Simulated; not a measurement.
# Band gap of PtSe2/PtSe2 (1T bilayer) from density functionals to GW, part 2 of 2

What gap does each level of theory give for PtSe2/PtSe2 (1T bilayer), and in what time?

Density functionals, hybrids and G0W0, plane waves, PAW. Known limits of the many-body steps: finite bands, screening cutoff and k mesh; no spin-orbit coupling in G0W0; no spin polarisation.

So far. Step 4 (HSE06 on the 6×6×1 mesh): Over mesh and listed points the gap is 1.192 eV, from k = (0.067, 0.067, 0.000) to k = (0.250, 0.000, 0.000). The least direct gap found is 1.680 eV, at k = (0.200, 0.000, 0.000). On the 6×6×1 mesh alone the same run gives 1.545 eV, so that mesh misses an edge of HSE06: 1.545 − 1.192 = +0.353 eV. HSE06 against PBE: 1.192 − 0.660 = +0.532 eV, with the same mesh, files and cutoff, and both edges at the same k points.

In doubt: masses and optical values from hybrid runs of this build are listed as unsure (step 6), which bears on the screening that GW takes from such a start.

### Step 6. G0W0@HSE06, 6×6×1 mesh, 323 empty bands, screening to 45 eV

This step: G0W0 on HSE06, plane waves, PAW.

input.yaml

```yaml
crystal:
  lattice:
    - [3.7095733006, 0.0, 0.0]
    - [-1.8547866503, 3.2125847155, 0.0]
    - [0.0, 0.0, 39.6]
  atoms:
    - { symbol: Pt, position: [0.0, 0.0, 0.429850082] }
    - { symbol: Se, position: [0.3333333333, 0.6666666667, 0.4631258126] }
    - { symbol: Se, position: [0.6666666667, 0.3333333333, 0.3963541962] }
    - { symbol: Pt, position: [0.3333333333, 0.6666666667, 0.570149918] }
    - { symbol: Se, position: [0.6666666667, 0.3333333333, 0.6036458038] }
    - { symbol: Se, position: [0.0, 0.0, 0.5368741874] }
  periodic: [true, true, false]
kpoints:
  mp_grid: { grid: [6, 6, 1] }
hamiltonian:
  xc: hse06
scf:
  occupations: { method: fixed }
gw:
  n_empty_bands: 323
  ecut_chi: 45
  qp_bands: [v2, c2]
  qp_kpoints: band_edges
  screening: { model: contour_deformation }
```

The run is started by

```console
$ dft run input.yaml --threads 8 --pin off --max-ram 17510MiB --backend cpu --events-out ev --progress --plain --runs-dir out
```

Numbers of over 12 decimals in the logs are rounded to 6 here.

What it wrote:

```text
[...]
Crystal: 6 atoms, lattice volume = 471.926 Å³
Basis set: ecut = 420 eV, 9289 PW (Γ)
Bands: 60, of which v1, the nominal top of the filled ones, is band 50 counted from 1 (49 counted from 0)
Symmetry: 12 space group operations
[...]
k-points: 7 of 36
[...]
SCF iter   1: F=—  HF=-46924.654990 eV  |F-HF|=—  |Δ(HF+E_count)|=         —  Δρ=2.99e-3  dr2=7.04e-2  ethr=1.77e-3  ⟨swp⟩=16.3  Hψ=2103  notcnv=0
[...]
1    51     -4.0026   -15.8197    -2.3825   -18.8831  0.7663    -3.3100    -3.3217  root
     1    52     -3.6916   -15.8892    -2.4732   -19.0626  0.7609    -2.9772    -2.9914  root
[...]
6    49     -7.5306   -23.6334     3.0903   -21.0619  0.7360    -7.0195    -7.0118  root
     6    50     -7.5306   -23.6334     3.0903   -21.0619  0.7360    -7.0195    -7.0118  root
     6    51     -4.1620   -15.0689    -2.6200   -18.3104  0.7634    -3.5309    -3.5406  root
     6    52     -3.7523   -15.6817    -2.7369   -19.0973  0.7556    -3.0600    -3.0736  root
[key lines of the parts left out:]
Free energy (F): -46935.131561 eV
Fermi energy:    -5.707485 eV
```

The job ended after 6.4 min (8 threads of Arm Neoverse V2, shared host; peak memory 9.4 GiB; 48 min of CPU time).

Numbers from this step:

```
bands summed                                    : 373
plane waves in the screening matrix             : 295
G0W0 gap over the corrected points              : 1.819 eV
k of the valence top                            : 0, 0.1667, 0
k of the conduction bottom                      : 0.3333, 0.3333, 0
starting gap on the mesh                        : 1.545 eV
Z at the valence top                            : 0.7607
Z at the conduction bottom                      : 0.7634
least direct G0W0 gap over the corrected points : 2.038 eV
```

Over 6 of 7 irreducible mesh points the G0W0 gap is 1.819 eV, from k = (0.000, 0.167, 0.000) to k = (0.333, 0.333, 0.000). The HSE06 gap of this run on the mesh is 1.545 eV. The two states that bound the G0W0 gap lie that far apart at the start, so the correction of the gap is 1.819 − 1.545 = +0.274 eV. G0W0@HSE06 against G0W0@PBE with 746 bands: 1.819 − 1.510 = +0.309 eV. The runs also differ in empty bands (696 and 323) and screening cutoff (eV) (75.0 and 45), so how much of this comes from the start alone is not known.

### Step 7. All levels together

Each gap is the least one over the points named; times are wall times on shared hosts, not benchmarks. A G0W0 time includes the run's own self-consistent start. Runs with listed points see these and the mesh alone, so an edge that moves elsewhere is missed. Rows marked * are further runs, not shown as steps, whose inputs differ from the G0W0 step on the same start in the columns given; solver thresholds can differ too.

```
     level   mesh       files, cutoff  bands summed, screening                          points  gap (eV)            valence top      conduction bottom  least direct gap (eV)     time
       PBE  6×6×1  soft_2 PAW, 420 eV                        -                   mesh and path     0.660  (0.067, 0.067, 0.000)  (0.250, 0.000, 0.000)                  1.104    3.8 s
   PBE+SOC  6×6×1  soft_2 PAW, 420 eV                        -          mesh and listed points     0.642  (0.067, 0.067, 0.000)  (0.250, 0.000, 0.000)                  1.035     26 s
     HSE06  6×6×1  soft_2 PAW, 420 eV                        -          mesh and listed points     1.192  (0.067, 0.067, 0.000)  (0.250, 0.000, 0.000)                  1.680  2.1 min
 G0W0@PBE*  6×6×1  soft_2 PAW, 420 eV               331, 41 eV  6 of 7 irreducible mesh points     1.435  (0.000, 0.167, 0.000)  (0.333, 0.333, 0.000)                  1.647     70 s
  G0W0@PBE  6×6×1  soft_2 PAW, 420 eV               746, 75 eV  6 of 7 irreducible mesh points     1.510  (0.000, 0.167, 0.000)  (0.333, 0.333, 0.000)                  1.715  5.7 min
G0W0@HSE06  6×6×1  soft_2 PAW, 420 eV               373, 45 eV  6 of 7 irreducible mesh points     1.819  (0.000, 0.167, 0.000)  (0.333, 0.333, 0.000)                  2.038  6.4 min
```

### Step 8. Summary of results

```yaml
pbe_over_mesh_and_path: 0.660 eV
pbe_soc_over_mesh_and_listed_points: 0.642 eV
hse06_over_mesh_and_listed_points: 1.192 eV
g0w0_pbe_746_bands_6x6x1_over_6_of_7_irreducible_mesh_points: 1.510 eV
g0w0_hse06_over_6_of_7_irreducible_mesh_points: 1.819 eV
known_limits: finite bands, screening cutoff and k mesh; no spin-orbit coupling in G0W0; no spin polarisation
```

What this shows: The rows run from 0.642 eV (PBE+SOC) to 1.819 eV (G0W0@HSE06). They differ in bands and screening cutoff of G0W0 and the points over which the gap was sought as well as in level, so only pairs that share these are like for like. PBE+SOC against PBE: 0.642 − 0.660 = −0.018 eV, with the same mesh, set of files (read in its fully relativistic form for the spin-orbit run) and cutoff, and both edges at the same k points. The spin-orbit run sees mesh and listed points alone, so its gap is an upper bound: the coupling can move an edge off these points, and the change over the zone, its sign included where it is small, is not known. HSE06 against PBE: 1.192 − 0.660 = +0.532 eV, with the same mesh, files and cutoff, and both edges at the same k points. G0W0@PBE (746 bands, 6×6×1) moves the gap of its own start on the mesh by 1.510 − 0.954 = +0.556 eV, between the same two levels. Over mesh and path, PBE puts the valence top at k = (0.067, 0.067, 0.000) and conduction bottom at k = (0.250, 0.000, 0.000), where no G0W0 correction was computed. The G0W0 gap over the whole zone is therefore not known from this run; at its settings it can only be equal to or under the 1.510 eV found, and no correction is carried over from another point. For the start itself the gap is 0.660 eV over mesh and path and 0.954 eV on the mesh of the G0W0 run. G0W0@HSE06 moves the gap of its own start on the mesh by 1.819 − 1.545 = +0.274 eV, between the same two levels. Over mesh and listed points, HSE06 puts the valence top at k = (0.067, 0.067, 0.000) and conduction bottom at k = (0.250, 0.000, 0.000), where no G0W0 correction was computed. The G0W0 gap over the whole zone is therefore not known from this run; at its settings it can only be equal to or under the 1.819 eV found, and no correction is carried over from another point. For the start itself the gap is 1.192 eV over mesh and listed points and 1.545 eV on the mesh of the G0W0 run. What spin-orbit coupling does to the G0W0 levels was not computed, so no sum with the G0W0 gap is formed. For G0W0@PBE: from 331 bands and 41 eV to 746 bands and 75 eV the gap moves by 1.510 − 1.435 = +0.075 eV; bands and screening cutoff rise together, so their parts are not told apart. Two runs can't test a law of convergence, so the limit is not known. The other G0W0 rows are shown at one basis each (373 bands), so their distance from the limit is not known here. The G0W0 runs are scalar-relativistic. The runs have no spin polarisation, and the cell holds Pt; whether a magnetic state lies lower is not shown here. Where d states form a band edge, one-shot GW is known to depend on its start; the orbital character of the edges was not analysed here. No pair of G0W0 runs that differ in the mesh alone is shown (6×6×1 is a supercell whose nearest images lie 22 Å apart), so the error from the mesh is not known here. G0W0 is shown with one set of atomic data (soft_2 PAW), so the error from the files is not known here.

[Paths, hosts, dates, memory and timing lines, banners, echoed tables and standing remarks are left out of the program output.]

[Logs are printed without paths, hosts, clocks, repeated set-up lines and the standing remarks that a program may print on its own settings, such as how far it seeks lower states.]

[Runs of the session that timed out or met a known fault of the program may be left out.]

[Cells called generated may have been cut or substituted from an entry of the Crystallography Open Database or the Materials Project.]

[Hosts, paths, dates, database ids (printed as entryN), source tags and the programs' standing remarks are cut or masked in the printed files.]
